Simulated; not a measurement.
# N on Co(0001): change of the work function, part 3 of 3

Aim: the work function of Co(0001) at several coverages of N (fcc site), and the dipole that each adsorbate carries.

Plane-wave DFT, PBE, built-in PAW (set soft_1); PAW set soft_1.

So far, work function, upper face (eV): step 2 (the clean slab) 4.92; step 3 (37 atoms, coverage 0.111 ML, cell 3x3) 5.13; step 4 (17 atoms, coverage 0.25 ML, cell 2x2) 5.54; step 5 (18 atoms, coverage 0.5 ML, cell 2x2) 6.13.

### 6. Adsorbate added, k-mesh 12×12×1, coverage 1 ML (continued)

Step by step:

```
step  energy less that of the first step (eV)  largest force component (eV/Å)
   1                                   0.0000                          4.4948
   2                                  -0.4383                          3.5092
   3                                  -0.8930                          0.6816
   4                                  -0.9091                          0.2549
   5                                  -0.9107                          0.1127
   6                                  -0.9115                          0.0021
```

Forces are held to the 6 operations that the run works with; a distortion that breaks them can't arise in this run.

The atoms that moved most (Å):

```
atom     dx     dy      dz  length
  N5  0.000  0.000  -0.228   0.228
 Co4  0.000  0.000   0.186   0.186
 Co3  0.000  0.000  -0.056   0.056
```

The relaxed structure:

```xyz
5
Lattice="2.5100 0.0000 0.0000 1.2550 2.1737 0.0000 0.0000 0.0000 25.4465" Properties=species:S:1:pos:R:3
Co    2.5100    1.4491    9.0000
Co    0.0000    0.0000   11.0356
Co    2.5100    1.4491   13.0246
Co    0.0000    0.0000   15.2118
N     1.2550    0.7246   16.2182
```

Running mean over 2.03561 Å of the planar mean; the ramp of the sawtooth is left out. Table of electron's electrostatic potential energy less the Fermi level by z:

```
z (Å)  electron's electrostatic potential energy less the Fermi level (eV)
  3.0                                                                 4.95
  3.5                                                                 4.95
  4.0                                                                 4.95
  4.5                                                                 4.95
  5.0                                                                 4.94
  5.5                                                                 4.93
  6.0                                                                 4.89
  6.5                                                                 4.73
  7.0                                                                 4.16
  7.5                                                                 1.87
  8.0                                                                -3.23
  8.5                                                                -8.09
  9.0                                                                -9.84
  9.5                                                                -10.0
 10.0                                                                -10.1
 10.5                                                                -10.1
 11.0                                                                -10.2
 11.5                                                                -10.4
 12.0                                                                -10.6
 12.5                                                                -10.4
 13.0                                                                -10.1
 13.5                                                                -9.42
 14.0                                                                -8.83
 14.5                                                                -9.40
 15.0                                                                -11.9
 15.5                                                                -14.1
 16.0                                                                -11.2
 16.5                                                                -5.19
 17.0                                                                0.379
 17.5                                                                 4.65
 18.0                                                                 6.46
 18.5                                                                 6.74
 19.0                                                                 6.78
 19.5                                                                 6.79
 20.0                                                                 6.79
 20.5                                                                 6.79
 21.0                                                                 6.79
 21.5                                                                 6.79
 22.0                                                                 6.79
```

The relaxation took 6 steps and lowered the energy by 0.91 eV; the largest force on the free atoms ends at 0.0021 eV/Å.

The covered face has 6.79 eV, +1.87 eV against the clean one; the bare back face has moved by -0.04 eV, a measure of how thin the slab is.

### 7. Work function against coverage

This step: plane-wave DFT, PBE, built-in PAW (set soft_1); work function against coverage; PAW set soft_1.

The runs are now put side by side.

Numbers from this step:

| Quantity | Value |
| --- | --- |
| work function of the clean face | 4.924 eV |
| largest change of the work function | 1.865 eV |

The work function of the covered face by coverage:

```
coverage (adsorbates/nm²)  work function of the covered face (eV)
                     0.00                                    4.92
                     2.04                                    5.13
                     4.58                                    5.54
                     9.16                                    6.13
                    18.33                                    6.79
```

The dipole per adsorbate comes from the change of the cell's dipole. Coverage, by row:

```
coverage (1/nm²)  coverage (ML)  work function (eV)  change (eV)  dipole per adsorbate, positive end outwards (debye)  mean height of the added atoms over the highest substrate atom (Å)
           2.036         0.1111               5.133       0.2095                                               -0.273                                                              0.9821
           4.582           0.25               5.535        0.611                                               -0.359                                                              0.9863
           9.164            0.5               6.127        1.203                                               -0.354                                                              0.9246
           18.33              1               6.789        1.865                                               -0.276                                                               1.006
```

### 8. Outcome

* work function of the clean face: 4.92 eV
* work function at 0.11 ML: 5.13 eV
* work function at 0.25 ML: 5.54 eV
* work function at 0.5 ML: 6.13 eV
* work function at 1 ML: 6.79 eV
* dipole per adsorbate at 0.11 ML, positive end outwards: -0.27 D

In words: N raises the work function of Co(0001) at the lowest coverage, by 0.21 eV: the adsorbate layer has its negative end outwards. The slab has 4 layers, at the tabulated experimental lattice constant, one starting site was run, and quantum-size effects of a slab this thin can reach one or two tenths of an eV. The magnetic order is the one reached from the typed start; other orders were not compared.

Wall times in the study that this comes from, which may hold more runs than are used here (PBE, spin-polarised, cutoff 420 eV), all on 4 threads of Arm Neoverse V1, shared host:

| run | formula | atoms | k-mesh | wall time |
| --- | --- | --- | --- | --- |
| relaxation of atoms | Co | 4 | 12×12×1 | 37 s |
| relaxation of atoms | Co36N | 37 | 4×4×1 | 35 min |
| relaxation of atoms and DOS | Co16N | 17 | 6×6×1 | 7.3 min |
| relaxation of atoms and DOS | Co8N | 18 | 6×6×1 | 19 min |
| relaxation of atoms | Co4N | 5 | 12×12×1 | 71 s |

[Logs are printed without paths, hosts, clocks, repeated set-up lines and the standing remarks that a program may print on its own settings, such as how far it seeks lower states.]

[Hosts, paths, dates, database ids (printed as entryN), source tags and the programs' standing remarks are cut or masked in the printed files.]

[Maps of the electrostatic potential energy from the program leave out the sawtooth potential of an applied field or a dipole correction, so their vacuum need not be flat; planar profiles and work functions include it.]
